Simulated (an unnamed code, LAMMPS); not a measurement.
# Liquid (Cs,Li)Cl at 1400 K (68 atoms): cost and accuracy of settings, part 2 of 2

One fixed geometry of liquid (Cs,Li)Cl at 1400 K (68 atoms) is solved on a ladder of settings. A setting counts as converged where the r.m.s. difference of forces stays under 1 % of the r.m.s. force.

unnamed code; Kohn-Sham DFT, PBE, PAW (set soft_2), plane waves.

The cell: 22 Cs, 12 Li and 34 Cl. The starting topology of bonds comes from the classical model. The ion parameters were fitted for water, not for melts. Only the Γ point is sampled, in a cell whose shortest periodic width is 15 Å. Spin–orbit coupling is left out.

So far. Step 9 (Cutoff 500 eV): Forces differ from the reference by 0.02 meV/Å r.m.s., 0.0036 % of their size, well within a tolerance of 1 %; the energy by -0.059 meV/atom. Step 10 (A repeat): Forces differ from the reference by 0 meV/Å r.m.s., 1.0e-4 % of their size.

### 11. Cost against change

Differences are against the plane-wave reference (Kohn-Sham DFT, PBE, PAW (set soft_2), plane waves), whose r.m.s. force component is 0.566 eV/Å. Energies are set beside the reference only for runs with its functional, potentials and electron count. The program adds a Pulay correction for the finite basis to its stress, so pressure follows the cutoff otherwise than in a code without one. Times are for 8 threads of Intel Xeon Platinum 8559C (Emerald Rapids), shared host. The reference's time includes ELF and grids, which some other runs skip.

| run | Δ force, r.m.s. (meV/Å) | share of r.m.s. force (%) | Δ energy (meV/atom) | Δ pressure (GPa) | Δ gap (eV) | cycles | time | host memory (GiB) |
| --- | --- | --- | --- | --- | --- | --- | --- | --- |
| reference | - | - | - | - | - | 7 | 9.5 s | 3.2 |
| norm-conserving potentials (1034 eV) | 0.513 | 0.0906 | - | -0.0025 | -3.0e-4 | 11 | 36 s | 9.7 |
| support functions low | 0.445 | 0.0786 | -0.321 | 0.0067 | -0.001 | 15 | 50 s | 3.3 |
| r2SCAN+rVV10 (500 eV) | 41.6 | 7.36 | - | -0.453 | 0.474 | 8 | 96 s | 9.4 |
| charge +1 (smearing 0.025 eV, spin polarised) | 41.0 | 7.25 | - | - | - | 36 | 31 s | 5.3 |
| spin polarised § | 0.009 | 0.0016 | 0 | 0 | 0 | 12 | 13 s | 4.9 |
| cutoff 500 eV | 0.02 | 0.0036 | -0.0589 | -1.0e-4 | 1.0e-4 | 7 | 11 s | 3.9 |
| repeat of the reference | 0 | 1.0e-4 | 0 | 0 | 0 | 7 | 8.5 s | 3.2 |

§ No starting moments were typed, so this run doesn't test for magnetism.

### 12. The reference in detail

The comparisons rest on this run, so its electronic structure is set out here.

Length of the force by element:

| element | coordination | atoms | mean length of the force (eV/Å) | spread | least | most |
| --- | --- | --- | --- | --- | --- | --- |
| Cl | all | 34 | 0.817 | 0.498 | 0.0635 | 1.91 |
| Cs | all | 22 | 1.04 | 0.494 | 0.413 | 2.03 |
| Li | all | 12 | 0.632 | 0.207 | 0.333 | 1.03 |

Löwdin charges by element (they lack the spilled electrons, 0.040 e an atom on average):

| element | coordination | atoms | mean charge (e) | spread | least | most |
| --- | --- | --- | --- | --- | --- | --- |
| Cl | all | 34 | -0.726 | 0.0223 | -0.779 | -0.691 |
| Cs | all | 22 | 0.852 | 0.0109 | 0.830 | 0.873 |
| Li | all | 12 | 0.72 | 0.0254 | 0.682 | 0.772 |

Density of states as counts of states in windows of 1 eV (from the Fermi level), total and the larger projections:

| from (eV) | to (eV) | total | Cl p | Cs p | Cs s |
| --- | --- | --- | --- | --- | --- |
| -14 | -13 | 4.6 | 0.0 | 0.1 | 0.1 |
| -13 | -10 | 0.0 | 0.0 | 0.0 | 0.0 |
| -10 | -9 | 30.6 | 0.9 | 29.3 | 0.1 |
| -9 | -8 | 90.6 | 3.0 | 86.6 | 0.2 |
| -8 | -7 | 10.9 | 0.4 | 10.3 | 0.0 |
| -7 | -6 | 0.0 | 0.0 | 0.0 | 0.0 |
| -6 | -5 | 0.1 | 0.0 | 0.0 | 0.0 |
| -5 | -4 | 16.0 | 14.8 | 0.2 | 0.2 |
| -4 | -3 | 82.4 | 77.2 | 1.7 | 1.2 |
| -3 | -2 | 92.4 | 87.9 | 2.2 | 0.8 |
| -2 | -1 | 13.2 | 12.7 | 0.2 | 0.1 |
| -1 | 1 | 0.0 | 0.0 | 0.0 | 0.0 |
| 1 | 2 | 2.1 | 0.0 | 0.0 | 1.3 |
| 2 | 3 | 18.7 | 0.8 | 0.2 | 8.6 |
| 3 | 4 | 52.3 | 1.3 | 0.2 | 12.3 |

Between -26 and -14 eV lie 107 more states.

The stored curve holds about 448 of the 472 electrons; the rest, give or take the few that broadening carries across the Fermi level, lie in deeper levels below its range.

The levels nearest the highest filled one (over half full), pooled over k-points and spins:

| level less the highest filled one (eV) | occupation |
| --- | --- |
| -0.253 | 2 |
| -0.223 | 2 |
| -0.143 | 2 |
| -0.0826 | 2 |
| -0.0456 | 2 |
| 0 | 2 |
| 3.13 | 0 |
| 3.79 | 0 |
| 3.91 | 0 |
| 4.06 | 0 |
| 4.14 | 0 |
| 4.23 | 0 |

Electrostatic potential energy in the ac plane at fractional y = 0.854, with atoms of Cs and Li and Cl within 0.2 Å of it. With pseudopotentials it is smooth inside the atoms' cores, unlike the true potential.

Values in eV, 13 rows by 16 columns, each cell a mean:
```
  6   6   6   6   5   4   4   4   3   3   5   6   6   6   1   4
  5   6   7   7   5   3   3   3   5   5   6   6   7   6   4   4
  5   6   6   6   6   6   5   3  -4   0   5   6   5   6   5   4
  6   6   6   7   7   6   6  -7 -21 -18   2   4   2   5   6   6
  6   6   6   7   4 -17  -9   0 -12  -7   3  -2 -20  -1  -6  -3
  5   5   6   7   5 -10  -3   6   5   5  -4  -4   1   4  -9  -7
 -6  -7   2   5   6   6   6   5   6   6  -3  -2   6   6   6   4
-22 -22  -3   4   5   5   4   4   5   6   6   6   6   6   5  -1
 -6  -7   2   4   5   5   5   6   6   6   5   5   6   5  -4  -3
  5   5   5   5   5   6   6   5   6   6   5   5   6   3 -22 -15
  2   4   5   5   5   6   6   4   3   3   4   5   6   6   2   2
-20  -3   5   6   5   5   5  -2 -19 -17   1   5   5   6   5  -1
 -1   3   6   7   6   5   5  -2 -18 -17   1   5   6   6   5   3
```
Columns run along a (14.5 Å; values clipped at the 3rd and 97th percentile), rows up along c (14.5 Å). Atoms in or near the plane, at fractional coordinates: Cs at (0.54, 0.71), Cs at (0.55, 0.07), Li at (0.77, 0.64), Li at (0.03, 0.10), Cl at (0.92, 0.27), Cl at (0.35, 0.62).

Valence density in the ac plane at fractional y = 0.854, with atoms of Cs and Li and Cl within 0.2 Å of it. It is the smooth field of the valence electrons, not physical close to the nuclei.

Values in e/Å³, 13 rows by 16 columns, each cell a mean:
```
0.0 0.1 0.2 0.1 0.0 0.0 0.1 0.1 0.1 0.1 0.0 0.0 0.0 0.1 0.4 0.2
0.0 0.0 0.1 0.1 0.0 0.0 0.2 0.3 0.1 0.0 0.0 0.0 0.0 0.1 0.1 0.1
0.0 0.0 0.0 0.0 0.0 0.0 0.1 0.2 0.3 0.2 0.0 0.1 0.2 0.1 0.0 0.0
0.0 0.0 0.0 0.0 0.0 0.1 0.1 0.5 0.8 0.9 0.1 0.1 0.1 0.1 0.0 0.0
0.1 0.0 0.0 0.0 0.3 1.2 0.9 0.3 0.7 0.5 0.1 0.1 2.9 0.2 0.7 0.6
0.1 0.0 0.0 0.0 0.2 1.0 0.7 0.1 0.0 0.1 0.6 0.6 0.1 0.1 0.9 0.8
0.4 0.4 0.1 0.0 0.0 0.0 0.0 0.0 0.0 0.1 0.6 0.5 0.1 0.0 0.1 0.1
0.9 0.9 0.3 0.0 0.0 0.0 0.0 0.0 0.0 0.0 0.0 0.0 0.0 0.0 0.0 0.2
0.4 0.4 0.1 0.0 0.0 0.0 0.0 0.0 0.0 0.0 0.0 0.0 0.0 0.1 0.6 0.5
0.1 0.0 0.0 0.0 0.0 0.0 0.1 0.2 0.1 0.0 0.0 0.0 0.0 0.3 1.3 1.2
0.0 0.0 0.1 0.1 0.0 0.0 0.1 0.2 0.2 0.1 0.0 0.0 0.0 0.1 0.3 0.2
2.1 0.1 0.1 0.0 0.0 0.0 0.0 0.3 0.8 0.8 0.1 0.0 0.0 0.0 0.0 0.0
0.1 0.0 0.0 0.0 0.0 0.0 0.0 0.2 0.8 0.8 0.1 0.0 0.0 0.0 0.1 0.1
```
Columns run along a (14.5 Å), rows up along c (14.5 Å). Atoms in or near the plane, at fractional coordinates: Cs at (0.54, 0.71), Cs at (0.55, 0.07), Li at (0.77, 0.64), Li at (0.03, 0.10), Cl at (0.92, 0.27), Cl at (0.35, 0.62).

Mean Löwdin charges: Cl -0.73, Cs +0.85, Li +0.72 e (they miss 0.57 % of the electrons, so they add up to more than the cell's charge). The largest share in the top eV of filled states is Cl p (97 % of the projected weight), and in the lowest eV of empty states Cs s (65 % of the projected weight).

### 13. Distances and neighbours

These statistics describe the geometry on which the runs were made.

Density 2.29 g/cm³, 44.90 Å³ an atom.

g(r), total and by pair (bins of 0.2 Å):

| r (Å) | total | Cl-Cl | Cl-Cs | Cl-Li | Cs-Cs | Cs-Li | Li-Li |
| --- | --- | --- | --- | --- | --- | --- | --- |
| 2.10 | 0.11 | 0.00 | 0.00 | 0.63 | 0.00 | 0.00 | 0.00 |
| 2.30 | 1.27 | 0.00 | 0.00 | 7.17 | 0.00 | 0.00 | 0.00 |
| 2.50 | 1.00 | 0.00 | 0.00 | 5.65 | 0.00 | 0.00 | 0.00 |
| 2.70 | 0.50 | 0.00 | 0.21 | 2.47 | 0.00 | 0.00 | 0.00 |
| 2.90 | 0.99 | 0.00 | 2.14 | 1.73 | 0.00 | 0.00 | 0.00 |
| 3.10 | 1.38 | 0.00 | 4.08 | 0.33 | 0.00 | 0.00 | 0.00 |
| 3.30 | 1.01 | 0.00 | 2.54 | 0.81 | 0.00 | 0.00 | 1.57 |
| 3.50 | 1.07 | 0.18 | 2.13 | 0.71 | 0.43 | 1.47 | 0.00 |
| 3.70 | 1.11 | 1.37 | 1.66 | 0.23 | 0.00 | 1.34 | 1.25 |
| 3.90 | 1.10 | 2.34 | 0.75 | 0.19 | 0.00 | 1.52 | 2.31 |
| 4.10 | 1.03 | 1.24 | 0.87 | 0.17 | 1.20 | 2.18 | 0.99 |
| 4.30 | 1.25 | 1.59 | 0.96 | 0.81 | 0.53 | 2.71 | 0.94 |
| 4.50 | 0.83 | 1.24 | 0.32 | 0.29 | 1.23 | 1.36 | 2.47 |
| 4.70 | 0.88 | 1.06 | 0.29 | 0.67 | 1.58 | 1.85 | 0.76 |
| 4.90 | 1.10 | 1.69 | 0.61 | 0.37 | 2.50 | 0.95 | 1.38 |
| 5.10 | 0.77 | 1.14 | 0.56 | 0.68 | 0.58 | 1.06 | 0.00 |
| 5.30 | 1.11 | 0.89 | 0.80 | 1.58 | 1.60 | 1.65 | 0.00 |
| 5.50 | 0.90 | 0.76 | 0.90 | 0.77 | 1.32 | 1.06 | 0.56 |
| 5.70 | 1.08 | 1.29 | 0.90 | 1.64 | 0.93 | 0.56 | 0.54 |
| 5.90 | 1.06 | 0.73 | 1.04 | 1.19 | 1.88 | 0.79 | 1.46 |
| 6.10 | 0.95 | 1.19 | 0.87 | 0.80 | 1.32 | 0.62 | 0.46 |
| 6.30 | 1.12 | 0.95 | 1.27 | 1.11 | 1.13 | 1.27 | 0.41 |
| 6.50 | 1.03 | 0.85 | 1.31 | 0.91 | 1.30 | 0.76 | 0.40 |
| 6.70 | 1.03 | 0.84 | 1.16 | 1.53 | 0.67 | 0.62 | 1.12 |
| 6.90 | 0.91 | 0.75 | 1.16 | 1.01 | 0.74 | 0.87 | 0.00 |
| 7.10 | 0.99 | 1.08 | 1.00 | 1.01 | 0.49 | 0.81 | 2.33 |

Local excerpt of 11 atoms (numbers count through the whole input) about Cs10, which bears the longest force; x, y, z are measured from there.

| atom | x | y | z | distance (Å) | Löwdin charge (e) | Fx | Fy | Fz (eV/Å) |
| --- | --- | --- | --- | --- | --- | --- | --- | --- |
| Cs10 | 0.00 | 0.00 | 0.00 | 0.00 | 0.84 | -0.74 | 1.36 | 1.32 |
| Cl41 | 0.24 | -2.34 | -1.54 | 2.81 | -0.72 | -0.12 | -1.72 | 0.15 |
| Cl36 | 0.83 | 1.35 | -2.56 | 3.01 | -0.73 | -0.49 | 0.34 | -0.87 |
| Cl62 | 1.35 | -1.78 | 2.24 | 3.17 | -0.76 | 0.40 | 0.17 | 0.08 |
| Cl52 | -3.16 | 2.23 | -1.11 | 4.02 | -0.71 | 0.09 | 0.05 | -0.23 |
| Cl48 | -2.90 | 0.57 | 2.80 | 4.07 | -0.72 | -0.14 | 0.38 | -0.45 |
| Li28 | -3.44 | 2.13 | 1.15 | 4.20 | 0.77 | 0.45 | -0.13 | 0.22 |
| Li31 | -0.94 | 3.19 | -2.70 | 4.29 | 0.73 | 0.33 | -0.74 | 0.64 |
| Cl65 | 0.80 | 4.26 | 0.63 | 4.38 | -0.76 | 0.03 | -0.10 | -0.21 |
| Cs18 | -0.23 | -0.55 | 4.54 | 4.58 | 0.86 | -0.20 | 0.21 | 0.50 |
| Li29 | -1.31 | -4.01 | -1.84 | 4.60 | 0.68 | -0.63 | -0.01 | 0.00 |

### 14. Summary of results

```json
{
  "free energy per atom": "-2412.1975 eV/atom",
  "pressure": "1.033 GPa",
  "r.m.s. force component": "0.566 eV/Å",
  "gap (highest filled to lowest empty level)": "3.127 eV",
  "wall time of the 8 DFT runs": "4.3 min"
}
```

**Reading.** Tightening the reference moves its forces by 0.0036 % with a cutoff of 500 eV, within the tolerance. No finished run tests a denser k-mesh on its own, so convergence there is open. Of the other numerical variants, support functions low (0.079 %) stays within 1 % of the reference. Among the changes of functional, dispersion, potentials or spin set against this reference that can be judged, r2SCAN+rVV10 (500 eV) moves the forces most, by 42 meV/Å r.m.s. (7.4 %). Left aside here: spin polarised (0.009 meV/Å). At 68 atoms the run with support functions low takes roughly 5.2 times the time of plane waves (whose run also made extra analyses, so the like-for-like ratio is larger), in 15 SCF cycles against 7. Differences between support functions and plane waves include what basis error the plane-wave run still has.

In the run with charge +1 (smearing 0.025 eV, spin polarised): the moment of 0.87 μB falls short of a whole electron because smearing spreads the odd electron over both spins. In the reference run: between filled and empty levels lie 3.13 eV (at Γ alone); a semilocal functional tends to put such gaps too low. In a disordered cell it changes from sample to sample and from frame to frame.

**Limits.** In the spin-polarised runs the search for a state of lower energy was switched off. The force components of 0.57 eV/Å r.m.s. reflect the temperature of the frame as well as the gap between the generating potential and DFT. The pressure of a single frame lacks the kinetic term. Charged cells carry a uniform neutralising background, with no correction for images.

[Logs are printed without paths, hosts, clocks, repeated set-up lines and the standing remarks that a program may print on its own settings, such as how far it seeks lower states.]

[Hosts, paths, dates, database ids (printed as entryN), source tags and the programs' standing remarks are cut or masked in the printed files.]
